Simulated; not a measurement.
# Gaps and decay in MgBr2/CdBr2 stacks, part 3 of 4

Wanted: band edges and complex bands along the stacking of MgBr2/CdBr2. The crystals are MgBr2 1T layers and CdBr2 1T layers, on a common net of side 3.83 Å (+0.0 % and -4.2 % against typed lattice constants near PBE's). Layer spacings come from each crystal relaxed along the normal on that net, and the joins take the mean spacing. The stacks are then relaxed. The first steps treat the bulk crystals alone.

PBE+D3(BJ) DFT, plane waves, PAW files (the session's first sound run).

So far, gap on the k-mesh (eV): step 3 (band edges, strain 0, crystal MgBr2 1T layers) 4.33; step 5 (band edges, strain -0.0425, crystal CdBr2 1T layers) 2.80.

The structure was built from a prototype and need not be the compound's stable phase.

## Step 7: Band edges of the superlattice, atomic layers of each crystal 9×3

This step: PBE DFT, plane waves, PAW files.

The band edges of this cell are searched, off the mesh as well. The next step's energy window follows from its gap.

The input, input.yaml:

```yaml
crystal:
  lattice:
    - [3.83, 0.0, 0.0]
    - [-1.915, 3.3168772965, 0.0]
    - [0.0, 0.0, 25.3028271607]
  atoms:
    - { symbol: Br, position: [0.3333333333, 0.6666666667, 0.0] }
    - { symbol: Mg, position: [0.0, 0.0, 0.0595732946] }
    - { symbol: Br, position: [0.6666666667, 0.3333333333, 0.1191465892] }
    - { symbol: Br, position: [0.3333333333, 0.6666666667, 0.2475497445] }
    - { symbol: Mg, position: [0.0, 0.0, 0.3071230391] }
    - { symbol: Br, position: [0.6666666667, 0.3333333333, 0.3666963337] }
    - { symbol: Br, position: [0.3333333333, 0.6666666667, 0.495099489] }
    - { symbol: Mg, position: [0.0, 0.0, 0.5546727836] }
    - { symbol: Br, position: [0.6666666667, 0.3333333333, 0.6142460782] }
    - { symbol: Br, position: [0.3333333333, 0.6666666667, 0.7415104226] }
    - { symbol: Cd, position: [0.0, 0.0, 0.8071230391] }
    - { symbol: Br, position: [0.6666666667, 0.3333333333, 0.8727356556] }
kpoints:
  mp_grid: { grid: [8, 8, 2] }
  band_path: { path: [VBM, CBM], npoints: 24 }
scf:
  occupations: { method: fixed }
  max_iter: 120
hamiltonian:
  xc: pbe
output:
  eigenvalues: true
  write_potential: true
  write_density: true
  volumetric_format: npy
  elf: true
```

Started as:

```sh
> dft run input.yaml --threads 4 --pin off --max-ram 8192MiB --backend cpu --events-out ev --progress --plain --runs-dir out
```

Numbers of over 12 decimals in the logs are rounded to 6 here.

The log of the run:

```text
[...]
Crystal: 12 atoms, lattice volume = 321.438 Å³
Basis set: ecut = 420 eV, 6301 PW (Γ)
Bands: 65, of which v1, the nominal top of the filled ones, is band 53 counted from 1 (52 counted from 0)
Symmetry: 12 space group operations
[...]
k-points: 20 of 128
[...]
SCF iter   1: F=—  HF=-36307.254400 eV  |F-HF|=—  |Δ(HF+E_count)|=         —  Δρ=5.71e-4  dr2=9.14e-3  ethr=1.77e-3  ⟨swp⟩=5.8  Hψ=4512  notcnv=0  defer=173
[...]
SCF iter   7: F=-36307.252456 eV  HF=-36307.252456 eV  |F-HF|=1.78e-8  |Δ(HF+E_count)|=   1.18e-7  Δρ=4.45e-6  dr2=5.24e-8  ethr=9.43e-11  ⟨swp⟩=20.7  Hψ=7386  notcnv=0
SCF 1 converged in 7 iterations: F = -36307.252456 eV  dr2 = 5.24e-8
[...]
SCF converged after 7 iterations
Free energy (F): -36307.252456 eV
[...]
Internal energy: -36307.252456 eV  (E = F + TS)
E sigma→0 (E₀):  -36307.252456 eV
Fermi energy:    3.490773 eV
[...]
--- Band table (eV; the first three rows and the last of 20) ---
  k-point 0: bands = [... 49 lower, 3.0958, 3.1893, 3.4908, 3.4908, 6.8507, 7.8602, 8.1479, 8.6806, ... 8 higher]
  k-point 1: bands = [... 49 lower, 3.0901, 3.0901, 3.4908, 3.4908, 6.8687, 7.7535, 8.3296, 8.5684, ... 8 higher]
  k-point 2: bands = [... 49 lower, 3.0343, 3.0406, 3.2162, 3.4421, 7.3254, 8.4188, 8.6813, 9.0597, ... 8 higher]
  k-point 19: bands = [... 49 lower, 2.5650, 2.6219, 2.8313, 2.9153, 7.6165, 9.1622, 9.3746, 9.5460, ... 8 higher]
```

Wall time 33 s (4 threads of Arm Neoverse V2, shared host); peak memory 0.97 GiB; 2.1 min of CPU time.

This step gave:

| Item | Value |
| --- | --- |
| free energy | -36307.2525 eV |
| gap on the k-mesh | 3.360 eV |
| gap on path | 3.360 eV, by band count; negative where bands overlap |
| edge places on path | 0, 0.1035 1/A along the path |

Electronic bands along the path, in eV, zero at the Fermi level (highest filled level under fixed occupations); v1 is the highest filled band, c1 the lowest empty one:

```csv
point,v4,v3,v2,v1,c1,c2,c3,c4
VBM,-0.40,-0.40,0.00,0.00,3.38,4.27,4.83,5.09
halfway,-0.40,-0.33,0.00,0.00,3.37,4.32,4.72,5.16
CBM,-0.40,-0.30,0.00,0.00,3.36,4.37,4.66,5.19
```

Electrostatic potential energy in the ca plane at fractional y = 0.000, with atoms of Mg and Cd within 0.2 Å of it. With pseudopotentials it is smooth inside the atoms' cores, unlike the true potential.

Ten even steps from '0' (-23 eV) to '9' (10 eV), each cell a mean:
```
89999999987400037899999999984100148999999999
99999999998632368999999999986311368999999999
99999999998877788999999999988766788999999999
88999999888888888889999998888888888889999998
88999999888899988889999998888999988889999998
88999999888899988889999998888999988889999998
89999999988888888899999999888877888899999999
99999999998765678999999999987533578999999999
99999999997500057899999999985100258999999999
89999999987300027899999999973000048999999999
```
Columns run along c (16.0 Å, from fractional 0.37 to 1.00 of the cell; values clipped at the 3rd and 97th percentile), rows up along a (3.8 Å). Atoms in or near the plane, at fractional coordinates: Mg at (0.55, 0.00), Cd at (0.81, 0.00).

ELF in the ca plane at fractional y = 0.000, with atoms of Mg and Cd within 0.2 Å of it. It is the smooth field of the valence electrons, not physical close to the nuclei.

Ten even steps from '0' (0.00) to '9' (0.80), each cell a mean:
```
00244410000000000001444200000000000003443000
32013102321000012321132023210000022310220133
77410147765200146775100367752001367762002677
99631379998400379997412689985102689985115899
99731379998500489998412699996102799985115899
99731379998400389998412699996102799985115899
88621268886300268887311588874001578874114788
54100025543100024552000145431000235530000355
11144301110000001110344101100000001102442011
00242420000000000001434300000000000004334000
```
Columns run along c (16.0 Å, from fractional 0.00 to 0.63 of the cell), rows up along a (3.8 Å). Atoms in or near the plane, at fractional coordinates: Mg at (0.06, 0.00), Mg at (0.31, 0.00), Mg at (0.55, 0.00).

Valence density in the ca plane at fractional y = 0.000, with atoms of Mg and Cd within 0.2 Å of it. It is the smooth field of the valence electrons, not physical close to the nuclei.

Ten steps, logarithmic in the rise over the least value, from '0' (0 e/Å³) to '9' (25 e/Å³), each cell a mean:
```
00278610000000000001687300000000000004885000
00023200000000000000132100000000000001331000
11000001100000000110000011000000001110000011
11100011110000001111000111110000011110000111
21100011111000011111000111110000011111001111
11100011111000001111000111110000011110000111
11000011110000001111000011100000001110000111
00001000000000000000011000000000000000110000
00156410000000000001465200000000000002663000
00389720000000000002798400000000000015996100
```
Columns run along c (16.0 Å, from fractional 0.00 to 0.63 of the cell), rows up along a (3.8 Å). Atoms in or near the plane, at fractional coordinates: Mg at (0.06, 0.00), Mg at (0.31, 0.00), Mg at (0.55, 0.00).

The searched edges give 3.36 eV, as on the mesh.

## Step 8: Minibands and complex bands along the stacking, atomic layers of each crystal 9×3, gap between the searched band edges 3.35996 eV

This step: PBE DFT, plane waves, PAW files; complex bands by layer matching along the plane's normal.

The whole cell is now the period, so open channels are minibands and Im kz is the decay through the stack.

Changes to input.yaml since step 7:

```diff
@@ -20,3 +20,2 @@
   mp_grid: { grid: [8, 8, 2] }
-  band_path: { path: [VBM, CBM], npoints: 24 }
 scf:
@@ -28,5 +27,6 @@
   eigenvalues: true
-  write_potential: true
-  write_density: true
-  volumetric_format: npy
-  elf: true
+  transmission:
+    leads: [[0, 0]]
+    kpoints: [[0.0, 0.0], [0.5, 0.0]]
+    e_range: [-1.5, 4.86]
+    de: 0.09
```

The log of the run:

```text
[...]
Crystal: 12 atoms, lattice volume = 321.438 Å³
Basis set: ecut = 420 eV, 6301 PW (Γ)
Bands: 65, of which v1, the nominal top of the filled ones, is band 53 counted from 1 (52 counted from 0)
Symmetry: 12 space group operations
[...]
k-points: 20 of 128
[...]
SCF iter   1: F=—  HF=-36307.254400 eV  |F-HF|=—  |Δ(HF+E_count)|=         —  Δρ=5.71e-4  dr2=9.14e-3  ethr=1.77e-3  ⟨swp⟩=5.8  Hψ=4512  notcnv=0  defer=173
[...]
SCF iter   7: F=-36307.252456 eV  HF=-36307.252456 eV  |F-HF|=1.78e-8  |Δ(HF+E_count)|=   1.18e-7  Δρ=4.45e-6  dr2=5.24e-8  ethr=9.43e-11  ⟨swp⟩=20.7  Hψ=7386  notcnv=0
SCF 1 converged in 7 iterations: F = -36307.252456 eV  dr2 = 5.24e-8
[...]
transmission: 47 of 94 steps passed
transmission: 94 of 94 steps passed
SCF converged after 7 iterations
Free energy (F): -36307.252456 eV
[...]
Internal energy: -36307.252456 eV  (E = F + TS)
E sigma→0 (E₀):  -36307.252456 eV
Fermi energy:    3.490773 eV
[...]
--- Band table (eV; the first three rows and the last of 20) ---
  k-point 0: bands = [... 49 lower, 3.0958, 3.1893, 3.4908, 3.4908, 6.8507, 7.8602, 8.1479, 8.6806, ... 8 higher]
  k-point 1: bands = [... 49 lower, 3.0901, 3.0901, 3.4908, 3.4908, 6.8687, 7.7535, 8.3296, 8.5684, ... 8 higher]
  k-point 2: bands = [... 49 lower, 3.0343, 3.0406, 3.2162, 3.4421, 7.3254, 8.4188, 8.6813, 9.0597, ... 8 higher]
  k-point 19: bands = [... 49 lower, 2.5650, 2.6219, 2.8313, 2.9153, 7.6165, 9.1622, 9.3746, 9.5460, ... 8 higher]
--- Transmission ---
  basis      : 109 plane waves across, 47 finite elements along
  points     : 2, as listed
  energies   : 71 from -1.500000 to 4.800000 eV about the Fermi level, 0.090000 eV apart; the leads are filled to 1.679978 eV, and channels, transmission and decay are at 1.650000 eV
  crystal 0  : Br8Mg3Cd1, at the sites [0, 0], period 25.3028 Å: whole cells are its period
    offset         : up to 0.0000 Å between an atom of the period and one for which it stands
    channels       : 0.000000e0 a spin
    conductance    : none, the energies end too early or step too widely for 300 K: set another output.transmission.e_range or a lower de, or, where they end at an eighth of basis.ecutwfc, a higher one
    slowest decay  : 0.2688 /Å at (0.0000, 0.0000)
```

It took 41 s on 4 threads; peak memory 0.9 GiB; 68 s of CPU time.

This step gave:

```yaml
decay_constant_at_the_filling_level_zone_centre: 0.2688 Å⁻¹
decay_constant_at_the_filling_level_slowest_listed_point: 0.2688 Å⁻¹
```

Lower lead, k parallel (0, 0); values up to 0.7122 1/Å, a degenerate pair printed once or twice; energies at which all values exceed this have no row. Table of Im kz of the slowest decaying states by energy, zero at the highest filled level on the SCF mesh:

```csv
energy (eV),decay 1 (Å⁻¹),decay 2 (Å⁻¹)
-1.50,0.0129,-
-1.32,0.708,-
-1.05,0.550,-
-0.87,0.351,-
-0.60,0.241,-
-0.42,-,-
-0.24,0.0708,0.370
0.03,0.155,0.464
0.21,0.185,0.612
0.48,0.218,-
0.66,0.234,-
0.93,0.251,-
1.11,0.259,-
1.29,0.264,-
1.56,0.268,-
1.74,0.269,-
2.01,0.265,-
2.19,0.260,-
2.37,0.252,-
2.64,0.235,-
2.82,0.219,-
3.09,0.181,-
3.27,0.129,-
3.54,0.129,-
3.72,0.138,-
3.90,0.129,-
4.17,0.0770,-
4.35,0.708,-
4.62,0.0318,0.655
4.80,0.614,-
```

Lower lead, k parallel (0.5, 0); values up to 0.7122 1/Å, a degenerate pair printed once or twice; energies at which all values exceed this have no row. Table of Im kz of the slowest decaying states by energy, zero at the highest filled level on the SCF mesh:

```csv
energy (eV),decay 1 (Å⁻¹),decay 2 (Å⁻¹),decay 3 (Å⁻¹),decay 4 (Å⁻¹)
-1.500,0.0189,0.258,-,-
-0.960,0.0633,0.0696,0.0836,-
-0.510,0.234,0.304,-,-
0.030,0.342,0.457,-,-
0.480,0.381,0.553,-,-
1.020,0.405,0.616,-,-
1.470,0.413,0.647,-,-
2.010,0.410,0.669,-,-
2.460,0.398,0.678,-,-
3.000,0.369,0.680,-,-
3.540,0.304,0.674,-,-
3.990,0.289,0.307,0.664,0.703
4.530,0.247,0.259,0.605,0.646
```

At the listed wavevectors the last open channel is at -0.33 eV and the next at +3.36 eV on the grid. At +1.65 eV, the grid energy nearest the filling level (the middle of the gap on the SCF mesh), the slowest state at the listed wavevectors decays with κ = 0.269 Å⁻¹, its amplitude falling by e over 3.7 Å.

## Step 9: Relaxing the interfaces, stack MgBr2 6 / CdBr2 6, atomic layers of each crystal 6×6

This step: PBE+D3(BJ) DFT, plane waves, PAW files.

System of this step: MgBr2 (6) / CdBr2 (6). The cell holds 12 atoms: 8 Br, 2 Mg and 2 Cd. Cell: a = 3.830 Å, b = 3.830 Å, c = 25.551 Å, α = 90.0°, β = 90.0°, γ = 120.0°. Regions: 0: MgBr2, 6 atoms (4 Br and 2 Mg); 1: CdBr2, 6 atoms (4 Br and 2 Cd). The structure's axis is c.

The stack is relaxed at a fixed cell, since the spacings at the joins were only estimated. The total length stays as laid.

The input, input.yaml:

```yaml
crystal:
  lattice:
    - [3.83, 0.0, 0.0]
    - [-1.915, 3.3168772965, 0.0]
    - [0.0, 0.0, 25.5508207242]
  atoms:
    - { symbol: Br, position: [0.3333333333, 0.6666666667, 0.0] }
    - { symbol: Mg, position: [0.0, 0.0, 0.0589950825] }
    - { symbol: Br, position: [0.6666666667, 0.3333333333, 0.117990165] }
    - { symbol: Br, position: [0.3333333333, 0.6666666667, 0.2451470529] }
    - { symbol: Mg, position: [0.0, 0.0, 0.3041421354] }
    - { symbol: Br, position: [0.6666666667, 0.3333333333, 0.3631372178] }
    - { symbol: Br, position: [0.3333333333, 0.6666666667, 0.489166348] }
    - { symbol: Cd, position: [0.0, 0.0, 0.5541421354] }
    - { symbol: Br, position: [0.6666666667, 0.3333333333, 0.6191179228] }
    - { symbol: Br, position: [0.3333333333, 0.6666666667, 0.7440192951] }
    - { symbol: Cd, position: [0.0, 0.0, 0.8089950825] }
    - { symbol: Br, position: [0.6666666667, 0.3333333333, 0.8739708699] }
kpoints:
  mp_grid: { grid: [8, 8, 2] }
scf:
  occupations: { method: fixed }
  max_iter: 120
hamiltonian:
  xc: pbe
  dispersion: d3bj
output:
  eigenvalues: false
  forces: true
relax:
  f_tol: 0.02
  max_steps: 40
```

The log of the run:

```text
[...]
Crystal: 12 atoms, lattice volume = 324.588 Å³
Basis set: ecut = 420 eV, 6325 PW (Γ), exchange–correlation on 54×54×360 points (8 copies of the dense FFT grid, shifted against one another)
Bands: 70, of which v1, the nominal top of the filled ones, is band 58 counted from 1 (57 counted from 0)
Symmetry: 12 space group operations
[...]
k-points: 20 of 128
[...]
SCF iter   1: F=—  HF=-42639.236732 eV  |F-HF|=—  |Δ(HF+E_count)|=         —  Δρ=5.45e-4  dr2=1.19e-2  ethr=1.77e-3  ⟨swp⟩=5.8  Hψ=4783  notcnv=0  defer=194
[...]
SCF iter   6: F=-42639.232820 eV  HF=-42639.232820 eV  |F-HF|=2.48e-7  |Δ(HF+E_count)|=   4.01e-7  Δρ=9.94e-6  dr2=8.04e-7  ethr=4.91e-9  ⟨swp⟩=3.0  Hψ=5024  notcnv=0
SCF 1 converged in 6 iterations: F = -42639.232820 eV  dr2 = 8.04e-7
[...]
relax step   1: F+E_penalty+E_count = -42639.23282002 eV  Δ(F+E_penalty+E_count) = +0.000e0 eV  max|allowed force component| = 1.739e-3 eV/Å  Δτ_max = 0.0000 Å  (6 SCF iters, dr2 threshold 1.00e-5 eV, accepted)
[...]
SCF iter   3: F=-42639.232820 eV  HF=-42639.232820 eV  |F-HF|=3.02e-8  |Δ(HF+E_count)|=   1.09e-7  Δρ=2.46e-6  dr2=3.99e-8  ethr=8.62e-11  ⟨swp⟩=4.0  Hψ=4380  notcnv=0
SCF 2 converged in 3 iterations: F = -42639.232820 eV  dr2 = 3.99e-8
relax step   2: F+E_penalty+E_count = -42639.23282046 eV  Δ(F+E_penalty+E_count) = -4.356e-7 eV  max|allowed force component| = 1.691e-3 eV/Å  Δτ_max = 0.0000 Å  (3 SCF iters, accepted)
SCF converged after 3 iterations
Free energy (F): -42639.232820 eV
[...]
Internal energy: -42639.232820 eV  (E = F + TS)
E sigma→0 (E₀):  -42639.232820 eV
Fermi energy:    3.992997 eV
[...]
--- Forces (eV/Å), atoms counted from 1 ---
  atom   1  Br    -0.00000000    -0.00000000     0.00096972
  atom   2  Mg    -0.00000000     0.00000000     0.00000146
  atom   3  Br    -0.00000000     0.00000000    -0.00027859
  atom   4  Br    -0.00000000    -0.00000000     0.00027859
  atom   5  Mg     0.00000000    -0.00000000    -0.00000146
  atom   6  Br    -0.00000000     0.00000000    -0.00096972
  atom   7  Br     0.00000000    -0.00000000     0.00169115
  atom   8  Cd     0.00000000     0.00000000     0.00041035
  atom   9  Br     0.00000000     0.00000000    -0.00101606
  atom  10  Br     0.00000000    -0.00000000     0.00101606
  atom  11  Cd    -0.00000000    -0.00000000    -0.00041035
  atom  12  Br     0.00000000     0.00000000    -0.00169115
  max |Σ_I F_I| component: 8.67e-19 eV/Å
--- Relaxed structure (2 steps of the walk, 2 accepted, 0 SCFs on fresh bases) ---
  F+E_penalty+E_count = -42639.23282046 eV   max|allowed force component| = 1.691e-3 eV/Å
  atoms:
    - { symbol: Br, position: [0.333333, 0.666667, 4.166664900837984e-11] }
    - { symbol: Mg, position: [0.0, 0.0, 0.058995] }
    - { symbol: Br, position: [0.666667, 0.333333, 0.117990] }
    - { symbol: Br, position: [0.333333, 0.666667, 0.245147] }
    - { symbol: Mg, position: [0.0, 0.0, 0.304142] }
    - { symbol: Br, position: [0.666667, 0.333333, 0.363137] }
    - { symbol: Br, position: [0.333333, 0.666667, 0.489166] }
    - { symbol: Cd, position: [0.0, 0.0, 0.554142] }
    - { symbol: Br, position: [0.666667, 0.333333, 0.619118] }
    - { symbol: Br, position: [0.333333, 0.666667, 0.744019] }
    - { symbol: Cd, position: [0.0, 0.0, 0.808995] }
    - { symbol: Br, position: [0.666667, 0.333333, 0.873971] }
[...]
```

Wall time 6.4 s (4 threads); peak memory 0.95 GiB; 25 s of CPU time.

No atom moved by 0.005 Å in the relaxation.

This step gave:

| Item | Value |
| --- | --- |
| free energy | -42639.2328 eV |
| Fermi energy | 3.993 eV |

The largest force component on a free atom ends at 0.0017 eV/Å.

## Step 10: Band edges of the superlattice, atomic layers of each crystal 6×6

This step: PBE DFT, plane waves, PAW files.

Another period, with its own band edges.

Changes to input.yaml since step 9:

```diff
@@ -20,2 +20,3 @@
   mp_grid: { grid: [8, 8, 2] }
+  band_path: { path: [VBM, CBM], npoints: 24 }
 scf:
@@ -25,8 +26,6 @@
   xc: pbe
-  dispersion: d3bj
 output:
-  eigenvalues: false
-  forces: true
-relax:
-  f_tol: 0.02
-  max_steps: 40
+  eigenvalues: true
+  write_potential: true
+  write_density: true
+  volumetric_format: npy
```

The log of the run:

```text
[...]
Crystal: 12 atoms, lattice volume = 324.588 Å³
Basis set: ecut = 420 eV, 6325 PW (Γ)
Bands: 70, of which v1, the nominal top of the filled ones, is band 58 counted from 1 (57 counted from 0)
Symmetry: 12 space group operations
[...]
k-points: 20 of 128
[...]
SCF iter   1: F=—  HF=-42635.924889 eV  |F-HF|=—  |Δ(HF+E_count)|=         —  Δρ=5.54e-4  dr2=1.22e-2  ethr=1.77e-3  ⟨swp⟩=5.7  Hψ=4818  notcnv=0  defer=193
[...]
SCF iter   7: F=-42635.922508 eV  HF=-42635.922508 eV  |F-HF|=3.33e-9  |Δ(HF+E_count)|=   8.81e-8  Δρ=4.43e-6  dr2=6.59e-8  ethr=8.62e-11  ⟨swp⟩=18.3  Hψ=8434  notcnv=0
SCF 1 converged in 7 iterations: F = -42635.922508 eV  dr2 = 6.59e-8
[...]
SCF converged after 7 iterations
Free energy (F): -42635.922508 eV
[...]
Internal energy: -42635.922508 eV  (E = F + TS)
E sigma→0 (E₀):  -42635.922508 eV
Fermi energy:    3.993072 eV
[...]
--- Band table (eV; the first three rows and the last of 20) ---
  k-point 0: bands = [... 54 lower, 3.9333, 3.9333, 3.9931, 3.9931, 7.0783, 7.7309, 8.4183, 9.0330, ... 8 higher]
  k-point 1: bands = [... 54 lower, 3.9333, 3.9333, 3.9930, 3.9930, 7.1078, 7.6649, 8.5008, 8.9707, ... 8 higher]
  k-point 2: bands = [... 54 lower, 3.5490, 3.6858, 3.8764, 3.9512, 7.6234, 8.0532, 8.9759, 9.4352, ... 8 higher]
  k-point 19: bands = [... 54 lower, 3.1406, 3.2147, 3.4028, 3.4798, 7.9833, 8.2121, 9.7021, 9.9614, ... 8 higher]
```

Wall time 29 s (4 threads); peak memory 0.92 GiB.

Numbers from this step:

```
free energy         : -42635.9225 eV
gap on the k-mesh   : 3.085 eV
gap on path         : 3.085 eV, by band count; negative where bands overlap
edge places on path : 0, 3.20e-4 1/A along the path
```

The electronic bands at the labelled points (eV, zero at the Fermi level (highest filled level under fixed occupations); v1 is the highest filled band, c1 the lowest empty one):

```csv
point,v4,v3,v2,v1,c1,c2,c3,c4
VBM,-0.06,-0.06,0.00,0.00,3.09,3.74,4.43,5.04
halfway,-0.06,-0.06,0.00,0.00,3.09,3.74,4.43,5.04
CBM,-0.06,-0.06,0.00,0.00,3.09,3.74,4.43,5.04
```

The searched edges give 3.09 eV, as on the mesh.

For the gap on the k-mesh, step 7 gave 3.36 eV; this run, with MgBr2 (6) / CdBr2 (6) and atomic layers of each crystal 6×6, gives 3.09 eV.

(Continued in part 4 of 4.)

[Logs are printed without paths, hosts, clocks, repeated set-up lines and the standing remarks that a program may print on its own settings, such as how far it seeks lower states.]

[Hosts, paths, dates, database ids (printed as entryN), source tags and the programs' standing remarks are cut or masked in the printed files.]
